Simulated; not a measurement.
# From PBE to G0W0: BP (honeycomb multilayer)

Wanted: the fundamental gap of BP (honeycomb multilayer) with a many-body correction, and what it costs.

Main program and level: unnamed code; PBE, then G0W0 on it, plane waves, PAW.

### 1. The starting structure

The cell holds 6 atoms: 3 B and 3 P. Cell: a = 3.202 Å, b = 3.202 Å, c = 38.700 Å, α = 90.0°, β = 90.0°, γ = 120.0°. Regions: layer 1 (BP-hc), 2 atoms (1 B and 1 P); layer 2 (BP-hc), 2 atoms (1 B and 1 P); layer 3 (BP-hc), 2 atoms (1 B and 1 P). Vacuum lies along c.

The structure was relaxed with PBE-D3(BJ). The runs that relaxed it are not among those shown. The Coulomb interaction is cut off across the vacuum.

### 2. The PBE band structure

Levels along a band path, at the cheap level, show where the edges lie and whether the meshes to come will hold them.

This step: DFT, PBE, plane waves, PAW; PAW set soft_1.

The input, input.yaml:

```yaml
crystal:
  lattice:
    - [3.2018234382, 0.0, 0.0]
    - [-1.6009117191, 2.7728604359, 0.0]
    - [0.0, 0.0, 38.7]
  atoms:
    - { symbol: B, position: [0.3333333333, 0.6666666667, 0.3999521592] }
    - { symbol: P, position: [0.6666666667, 0.3333333333, 0.3999618847] }
    - { symbol: B, position: [0.6666666667, 0.3333333333, 0.5] }
    - { symbol: P, position: [0.3333333333, 0.6666666667, 0.5] }
    - { symbol: B, position: [0.3333333333, 0.6666666667, 0.6000478408] }
    - { symbol: P, position: [0.6666666667, 0.3333333333, 0.6000381153] }
  periodic: [true, true, false]
kpoints:
  mp_grid: { grid: [9, 9, 1] }
  band_path:
    path:
      - [0, 0, 0]
      - [0.5, 0, 0]
      - [0.3333333333333, 0.3333333333333, 0]
      - [0, 0, 0]
    npoints: 10
hamiltonian:
  xc: pbe
  pseudopotentials: { kind: paw, paw: { folder: soft_1 } }
scf:
  occupations: { method: fermi_dirac, width: 0.02 }
  n_extra_bands: 6
output:
  eigenvalues: true
  write_density: true
  write_potential: true
  elf: true
  volumetric_format: npy
```

The run is started by

```sh
$ dft run input.yaml --threads 8 --pin off --max-ram 17510MiB --backend cpu --events-out ev --progress --plain --runs-dir out
```

Numbers of over 12 decimals in the logs are rounded to 6 here.

Log:

```text
scf.n_extra_bands = 6 over 12 filled bands (N_el = 24.0): the run solves 18 bands
Engine: dft, aarch64-unknown-linux-gnu
Pseudopotentials: kind: paw
Pseudopotential: B, paw, valence charge 3, recommended cutoff 420 eV (normal), soft_1/B.paw
Pseudopotential: P, paw, valence charge 5, recommended cutoff 420 eV (normal), soft_1/P.paw
Functional definition: PBE
  parameter kappa = 0.804
  parameter beta = 0.066725
  exchange = pbe_x(kappa = kappa, mu = beta*pi^2/3)
  correlation = pbe_c(beta = beta)
Crystal: 6 atoms, lattice volume = 343.587 Å³
Basis set: ecut = 420 eV, 6801 PW (Γ)
Bands: 18, of which v1, the nominal top of the filled ones, is band 12 counted from 1 (11 counted from 0)
Symmetry: 12 space group operations
Space group: P-6m2 (ITA 187), of the structure as read, at distance tolerance 7.0e-5 Å
k-points: 12 of 81 (time reversal used)
Non-local potential: B, projectors of the file, l = 0: 2, l = 1: 2, l = 2: 1
Non-local potential: P, projectors of the file, l = 0: 2, l = 1: 2, l = 2: 1
PAW form: soft (Blöchl's): semilocal exchange-correlation on the pseudo side does not see the compensation charge
PAW one-centre angular grid: B, 110 points (default); XC on 64 Gauss nodes
PAW one-centre angular grid: P, 110 points (default); XC on 64 Gauss nodes
Initial density: superposition of atomic densities (neutral atoms: chi_scale 0, normalization atom)
Initial wavefunctions: pseudopotential atomic-orbital guess
Functional: x = pbe(κ = 0.804, μ = 0.219515), c = pbe(β = 0.066725)
SCF iter   1: F=—  HF=-2737.411603 eV  |F-HF|=—  |Δ(HF+E_count)|=         —  Δρ=4.25e-2  dr2=7.44e0  ethr=3.10e-3  ⟨swp⟩=15.7  Hψ=2445  notcnv=0
preconditioner: auto → LDOS  [metal: Δε(μ)=0.004 eV  Ē_g=10.101 eV  σ=0.020 eV  W_gap=0.05  n_scr=20 (ndim 8)  ℏωp=9.8 eV  f_vac=0.672  D(μ)=1.23/eV (n_scr^D=8)  β→1.0]
SCF iter   2: F=—  HF=-2736.056987 eV  |F-HF|=—  |Δ(HF+E_count)|=    1.35e0  Δρ=2.70e-2  dr2=3.51e0  ethr=3.10e-3  ⟨swp⟩=5.3  Hψ=763  notcnv=0  defer=17
preconditioner: auto → Resta (q_TF=auto, 1.751 Å⁻¹)  ε∞=2.0  [insulator: Δε(μ)=1.033 eV  Ē_g=9.760 eV  σ=0.020 eV  W_gap=1.00  n_scr=20 (ndim 8)  ℏωp=9.8 eV  f_vac=0.683  D(μ)=0.00/eV (n_scr^D=0)  ε∞_Penn≈2.0  vacuum switching on, ρ_ref=6.9e-3 e/Å³  β→0.5]
SCF iter   3: F=—  HF=-2734.979290 eV  |F-HF|=—  |Δ(HF+E_count)|=    1.08e0  Δρ=4.15e-3  dr2=5.19e-2  ethr=3.10e-3  ⟨swp⟩=4.5  Hψ=660  notcnv=0  defer=14
SCF iter   4: F=—  HF=-2734.980364 eV  |F-HF|=—  |Δ(HF+E_count)|=   1.07e-3  Δρ=1.49e-3  dr2=7.84e-3  ethr=2.16e-4  ⟨swp⟩=4.9  Hψ=626  notcnv=0  defer=14
SCF iter   5: F=—  HF=-2734.980608 eV  |F-HF|=—  |Δ(HF+E_count)|=   2.44e-4  Δρ=3.93e-4  dr2=4.43e-4  ethr=3.26e-5  ⟨swp⟩=5.8  Hψ=555  notcnv=0  defer=14
SCF iter   6: F=—  HF=-2734.981063 eV  |F-HF|=—  |Δ(HF+E_count)|=   4.55e-4  Δρ=1.21e-4  dr2=1.10e-4  ethr=1.84e-6  ⟨swp⟩=3.8  Hψ=501  notcnv=0  defer=14
SCF iter   7: F=—  HF=-2734.981059 eV  |F-HF|=—  |Δ(HF+E_count)|=   3.92e-6  Δρ=3.99e-5  dr2=6.03e-6  ethr=4.60e-7  ⟨swp⟩=2.4  Hψ=338  notcnv=0  defer=14
SCF iter   8: F=—  HF=-2734.981032 eV  |F-HF|=—  |Δ(HF+E_count)|=   2.74e-5  Δρ=1.55e-5  dr2=1.10e-6  ethr=2.51e-8  ⟨swp⟩=2.9  Hψ=432  notcnv=0  defer=14
SCF iter   9: F=-2734.981032 eV  HF=-2734.981032 eV  |F-HF|=3.20e-8  |Δ(HF+E_count)|=   6.05e-7  Δρ=1.74e-6  dr2=1.26e-8  ethr=4.17e-10  ⟨swp⟩=14.5  Hψ=1602  notcnv=0
SCF 1 converged in 9 iterations: F = -2734.981032 eV  dr2 = 1.26e-8
  greatest PAW one-centre occupation: 0.768 electrons in one spin orbital (limit 2), on the P atom at site 5 (counted from 0), in its partial waves of l = 0
NSCF: frozen V_eff on 31 k-points
WARN: The output density's exchange-correlation potential varies sharply where the density is thin. Do not read a vacuum level from v_tot or v_xc, or from such a field of the output density. On a cell that repeats whose density bears no net charge and no dipole along the vacuum's axis use v_es (v_loc + v_h of the components); under efield.dipole_correction with no amplitude use v_es + v_field, which holds any externa [...]
SCF converged after 9 iterations
Free energy (F): -2734.981032 eV
Harris-Foulkes:  -2734.981032 eV  (|F-HF|=3.20e-8)
Internal energy: -2734.981032 eV  (E = F + TS)
E sigma→0 (E₀):  -2734.981032 eV
Fermi energy:    -4.727975 eV
--- Per-component energies (eV) ---
  E_band       = -268.496881
  E_kinetic    = 354.078673
  E_local      = -35588.822331  (includes V_loc(G=0)·N_el)
  E_nonlocal   = 122.322037
  E_hartree    = 17585.639016
  E_xc         = -315.632377
  E_vxc        = -296.398198  (∫ρ·V_xc dr)
  E_paw        = -1909.270255  (= ΣΔE_a)
  E_vpaw       = -30.954499  (= ΣTr[D̂ρ^β])
  E_aug_tail   = 0.000016  (compensation charges beyond the density's cutoff)
  E_ewald      = 17016.704188
  E_smearing   = -0.000000  (= −TS)
  E_closure    = 0.000000  (closes the sum)
  Σ components = -2734.981032   (vs F -2734.981032, Δ=0.00e0)
--- Band table (eV; the first three rows and the last of 12) ---
  k-point 0: bands = [... 8 lower, -6.7953, -6.7953, -6.7759, -6.7759, -1.4427 (-1.4427°), -0.9143 (-0.9149°), -0.5194, -0.5194, ... 2 higher]
  k-point 1: bands = [... 8 lower, -7.6714, -7.1778, -7.1423, -7.1206, -1.2645 (-1.2646°), -0.8753 (-0.8754°), -0.8408 (-0.8408°), -0.7116 (-0.7117°), ... 2 higher]
  k-point 2: bands = [... 8 lower, -7.8688, -7.8446, -7.8298, -7.8046, -1.5333, -1.4268, -1.3504, -0.4724 (-0.4724°), ... 2 higher]
  k-point 11: bands = [... 8 lower, -11.3946, -5.4050, -5.3890, -5.1518, -4.2965, -4.0306, -3.9881, 0.3060, ... 2 higher]
  ° read free of the cell's end (the report's vacuum.weakly_bound_levels)
```

The job ended after 3.5 s (8 threads of Arm Neoverse V1, shared host; peak memory 0.69 GiB).

The column dr2 measures how far the density is from self-consistency, as an energy; F and HF (Harris–Foulkes) agree once it is small.

This step gave:

| Item | Value |
| --- | --- |
| filled bands | 12 |
| gap | 0.8135 eV |
| valence top at | k = (0.300, 0.300, 0.000) |
| conduction bottom at | k = (0.383, 0.233, 0.000) |
| least direct gap | 0.8464 eV |
| cell height | 38.7 Å |
| thickness between outer atoms | 7.744 Å |
| ionisation potential (top face) | 5.124 eV |
| electron affinity (top face) | 4.310 eV |

The gap is indirect, with the least direct gap 0.03 eV higher.

The electronic bands at the labelled points (eV, zero at the top of the highest nominally filled band):

```tsv
point	band 9	band 10	band 11	band 12	band 13	band 14	band 15	band 16
Γ	-1.67	-1.67	-1.65	-1.65	3.68	4.21	4.60	4.60
halfway	-2.91	-2.87	-2.85	-2.52	3.44	3.55	3.64	4.65
M	-3.65	-1.63	-1.10	-0.56	0.86	1.41	2.07	2.72
halfway	-5.00	-1.27	-0.76	-0.26	0.85	1.33	1.93	4.73
K	-6.27	-0.28	-0.27	-0.03	0.83	1.09	1.14	5.43
halfway	-3.79	-3.48	-2.87	-2.20	4.08	4.50	4.74	4.86
Γ	-1.67	-1.67	-1.65	-1.65	3.68	4.21	4.60	4.60
```

ELF in the ca plane at fractional y = 0.333, with atoms of P and B within 0.2 Å of it. It is the smooth field of the valence electrons, not physical close to the nuclei.

Ten even steps from '0' (0.00) to '9' (0.81), each cell a mean:
```
00000000000000001358999998400268999751026999
00000000000000002579952499610256445641038972
00000000000000012589920189710254102541038950
00000000000000002479963599610257556641038984
00000000000000001257999997400368999851016899
00000000000000000124688874200367888751003678
00000000000000000013466653100356666641002456
00000000000000000125789875200368898751003689
```
Columns run along c (16.0 Å, from fractional 0.19 to 0.61 of the cell), rows up along a (3.2 Å). Atoms in or near the plane, at fractional coordinates: P at (0.40, 0.67), B at (0.50, 0.67), P at (0.60, 0.67).

Valence density in the ca plane at fractional y = 0.333, with atoms of P and B within 0.2 Å of it. It is the smooth field of the valence electrons, not physical close to the nuclei.

Ten even steps from '0' (0.00 e/Å³) to '9' (0.76 e/Å³), each cell a mean:
```
00000000000000000002489852000024896310001379
00000000000000000013675773100025897310002586
00000000000000000013751474100025766310002572
00000000000000000012686873100025897310002587
00000000000000000001479852000024786310001369
00000000000000000001246531000013665210000246
00000000000000000001235421000013554210000134
00000000000000000001256531000013665210000246
```
Columns run along c (16.0 Å, from fractional 0.19 to 0.61 of the cell), rows up along a (3.2 Å). Atoms in or near the plane, at fractional coordinates: P at (0.40, 0.67), B at (0.50, 0.67), P at (0.60, 0.67).

### 3. The quasiparticle correction

G0W0 replaces the xc potential by the self-energy, built once from these orbitals. Only a window of levels is corrected, while the sums run over the empty bands that the input names. This step takes PAW set soft_1 files.

This step: G0W0 on PBE, plane waves, PAW; PAW set soft_1.

input.yaml, the sections that differ from step 2:

```yaml
kpoints:
  mp_grid: { grid: [6, 6, 1] }
scf:
  occupations: { method: fixed }
  convergence: { dr2_threshold: 1.0e-10 }
gw:
  n_empty_bands: 408
  ecut_chi: 65.0
  qp_bands: [v2, c2]
  qp_kpoints: band_edges
  screening: { model: contour_deformation }
# crystal, hamiltonian: as in step 2
# output: removed
```

Log:

```text
[...]
Crystal: 6 atoms, lattice volume = 343.587 Å³
Basis set: ecut = 420 eV, 6801 PW (Γ)
Bands: 18, of which v1, the nominal top of the filled ones, is band 12 counted from 1 (11 counted from 0)
[... 1 set-up line as in the run before ...]
[...]
k-points: 7 of 36 (time reversal used)
[...]
SCF iter   1: F=—  HF=-2737.389194 eV  |F-HF|=—  |Δ(HF+E_count)|=         —  Δρ=4.22e-2  dr2=7.29e0  ethr=3.10e-3  ⟨swp⟩=7.4  Hψ=906  notcnv=0  defer=16
[...]
SCF iter  11: F=-2734.973952 eV  HF=-2734.973952 eV  |F-HF|=2.18e-11  |Δ(HF+E_count)|=  5.28e-10  Δρ=6.74e-8  dr2=1.96e-11  ethr=1.00e-12  ⟨swp⟩=22.7  Hψ=1058  notcnv=0
SCF 1 converged in 11 iterations: F = -2734.973952 eV  dr2 = 1.96e-11
[...]
NSCF: frozen V_eff on 7 k-points
G₀W₀ screening: q 1/7
[... further progress lines ...]
SCF converged after 11 iterations
Free energy (F): -2734.973952 eV
[...]
Internal energy: -2734.973952 eV  (E = F + TS)
E sigma→0 (E₀):  -2734.973952 eV
Fermi energy:    -5.146046 eV
[...]
--- Band table (eV; the first three rows and the last of 7) ---
  k-point 0: bands = [... 8 lower, -6.7918, -6.7918, -6.7674, -6.7674, -1.4383 (-1.4383°), -0.9130 (-0.9136°), -0.5107, -0.5107, ... 2 higher]
  k-point 1: bands = [... 8 lower, -8.1764, -7.5045, -7.4738, -7.4453, -1.2499 (-1.2499°), -1.1226 (-1.1226°), -1.0791 (-1.0791°), -0.7746 (-0.7747°), ... 2 higher]
  k-point 2: bands = [... 8 lower, -8.3922, -8.1640, -7.5735, -6.9087, -2.1363, -2.0619, -1.9356, -1.8439, ... 2 higher]
  k-point 6: bands = [... 8 lower, -11.3862, -5.3964, -5.3810, -5.1460, -4.2933, -4.0151, -3.9840, 0.3156, ... 2 higher]
  ° read free of the cell's end (the report's vacuum.weakly_bound_levels)
--- G₀W₀: contour deformation, 7 samples at zero and on the imaginary axis and 1 off it, 36 q-points, 408 empty bands' worth ---
  eigenvalues of the whole cell's RPA ε∞ on this k-mesh (on a slab, of 1 + 4πα/V) = 1.2312, 7.3483, 7.3483; static W/v taken at q = 0 is 0.303629
  gw.qp_kpoints: band_edges: 5 of 7 stored k-points solved, in 2 passes; an edge of the gap read off the rows below is read off those points alone
    valence top: of the k-points left out ik 2 came nearest to being solved in a further pass, in band 12 (counted from 1, as in the quasiparticle table): it holds the edge there only if its correction is more favourable than any solved in that band by at least 1.763 eV; those differ by 0.071 eV
    conduction bottom: of the k-points left out ik 2 came nearest to being solved in a further pass, in band 14 (counted from 1, as in the quasiparticle table): it holds the edge there only if its correction is more favourable than any solved in that band by at least 1.944 eV; those differ by 0.598 eV
    ik  band        ε_KS         Σx   Σc(E_QP)       V_xc       Z   E_QP_lin       E_QP  E_QP is
     0    11     -6.7674   -17.8091     2.4251   -15.1993  0.6616    -6.9560    -6.9521  root
     0    12     -6.7674   -17.8091     2.4251   -15.1993  0.6616    -6.9560    -6.9521  root
     0    13     -1.4383    -2.8434    -3.1870    -5.9911  0.7243    -1.4773    -1.4775  root
     0    14     -0.9130    -1.7797    -2.5494    -4.2900  0.7258    -0.9520    -0.9523  root
     1    11     -7.4738   -17.7759     2.6306   -14.9257  0.6450    -7.6997    -7.6934  root
     1    12     -7.4453   -17.7963     2.6247   -14.9611  0.6517    -7.6613    -7.6558  root
     1    13     -1.2499    -6.7357    -4.4393   -11.6537  0.6667    -0.7367    -0.7712  root
     1    14     -1.1226    -7.5465    -4.6974   -12.8028  0.6497    -0.5046    -0.5637  root
     3    11     -6.2224   -13.6993     1.4371   -12.0456  0.6273    -6.4468    -6.4391  root
     3    12     -5.6757   -14.0756     1.1977   -12.6888  0.6572    -5.8684    -5.8648  root
     3    13     -4.2583    -6.8463    -3.3290   -10.3884  0.6783    -4.0407    -4.0452  root
     3    14     -3.7110    -7.1908    -3.4899   -10.9280  0.6503    -3.4520    -3.4638  root
     5    11     -6.4032   -13.4745     1.4413   -11.8217  0.6172    -6.6256    -6.6146  root
     5    12     -5.8051   -13.7969     1.1092   -12.5042  0.6563    -5.9918    -5.9885  root
     5    13     -3.6276    -7.3160    -3.5044   -11.0817  0.6666    -3.3585    -3.3663  root
     5    14     -3.1291    -7.5588    -3.7317   -11.5758  0.6354    -2.8284    -2.8437  root
     6    11     -5.3810   -12.8796     0.5964   -12.1116  0.6527    -5.5559    -5.5526  root
     6    12     -5.1460   -13.5602     0.6588   -12.7618  0.6607    -5.2874    -5.2856  root
     6    13     -4.2933    -7.6770    -3.1125   -11.0377  0.6648    -4.0388    -4.0451  root
     6    14     -4.0151    -8.6341    -2.9812   -11.8359  0.6676    -3.7898    -3.7946  root
```

Elapsed: 1.7 min, on 8 threads; peak memory 6.2 GiB.

This step gave:

- bands summed: 420
- plane waves in the screening matrix: 399
- q-points in the mesh: 36
- G0W0 gap on the mesh: 1.240 eV
- k of the valence top: 0.3333, 0.3333, 0
- k of the conduction bottom: 0, -0.5, 0
- starting gap on the mesh: 0.8528 eV
- Z at the valence top: 0.6607
- Z at the conduction bottom: 0.6783
- least direct G0W0 gap on the computed points: 1.240 eV

The gap on the mesh goes from 0.85 eV to 1.24 eV, a correction of +0.39 eV, though a band edge has moved to another state. The start differs from the 0.81 eV found before because this mesh misses an edge.

Limits: finite bands, cutoff and mesh; coarse mesh for a sheet. v1 is the top filled band, c1 the lowest empty one. The levels before and after the correction (eV, zero at the valence-band top of each column):

```tsv
	conduction bottom	valence top
Kohn-Sham	0.85	0.00
G0W0	1.24	0.00
```

```tsv
	level	occupation	energy (eV)
Kohn-Sham	(0 -0.5 0) v2	2	-1.076
Kohn-Sham	(0 -0.5 0) v1	2	-0.530
Kohn-Sham	(0 -0.5 0) c1	0	0.888
Kohn-Sham	(0 -0.5 0) c2	0	1.435
Kohn-Sham	(0.333 0.333 0) v2	2	-0.235
Kohn-Sham	(0.333 0.333 0) v1	2	0.000
Kohn-Sham	(0.333 0.333 0) c1	0	0.853
Kohn-Sham	(0.333 0.333 0) c2	0	1.131
G0W0	(0 -0.5 0) v2	2	-1.153
G0W0	(0 -0.5 0) v1	2	-0.579
G0W0	(0 -0.5 0) c1	0	1.240
G0W0	(0 -0.5 0) c2	0	1.822
G0W0	(0.333 0.333 0) v2	2	-0.267
G0W0	(0.333 0.333 0) v1	2	0.000
G0W0	(0.333 0.333 0) c1	0	1.240
G0W0	(0.333 0.333 0) c2	0	1.491
```

The parts of the quasiparticle energy at the two band edges (eV; QP = start + Σx + Σc − Vxc):

```tsv
run	edge	start	Σx	Σc	Vxc	Z	QP
G0W0	valence top	-5.15	-13.56	0.66	-12.76	0.66	-5.29
G0W0	conduction bottom	-4.26	-6.85	-3.33	-10.39	0.68	-4.05
```

 Where G0W0 reorders the edges (G0W0), the two states listed lie further apart at the start than the starting gap.

### 4. What came out

| Item | Value |
| --- | --- |
| PBE gap | 0.81 eV, indirect (only 33 meV under the direct gap) |
| G0W0 gap on the mesh | 1.24 eV, from k = (0.333, 0.333, 0.000) to k = (0.000, -0.500, 0.000) |
| GW settings | 6×6×1 mesh, 408 empty bands, screening to 65 eV, PAW set soft_1 files |
| known limits | not at the basis limit; coarse mesh for a sheet |

In words: The correction moves the gap on the mesh from 0.85 eV to 1.24 eV (+0.39 eV). The two states that bound the G0W0 gap shift by −0.14 and +0.21 eV on the run's own scale; in a sheet such absolute shifts are far from their band limit. G0W0 reorders the edges: its gap runs from (0.333, 0.333, 0.000) to (0.000, -0.500, 0.000), states that lie 0.89 eV apart in PBE. Like for like they move by +0.35 eV; the correction varies over the zone, so a rigid shift is only rough here. Z is 0.66 and 0.68 at the edges. The GW step took 1.7 min, about 29 times the 3.5 s of the PBE step. Bands and cutoff are finite, so the gap is not at the basis limit. The miss can reach some tenths of an eV and take either sign; the mesh is an error of its own. The mesh in the plane is coarse for a sheet; gap and any exciton binding can still move on denser ones.

[Paths, hosts, dates, memory and timing lines, banners, echoed tables and standing remarks are left out of the program output.]

[Logs are printed without paths, hosts, clocks, repeated set-up lines and the standing remarks that a program may print on its own settings, such as how far it seeks lower states.]

[Runs of the session that timed out or met a known fault of the program may be left out.]

[Cells called generated may have been cut or substituted from an entry of the Crystallography Open Database or the Materials Project.]

[Hosts, paths, dates, database ids (printed as entryN), source tags and the programs' standing remarks are cut or masked in the printed files.]
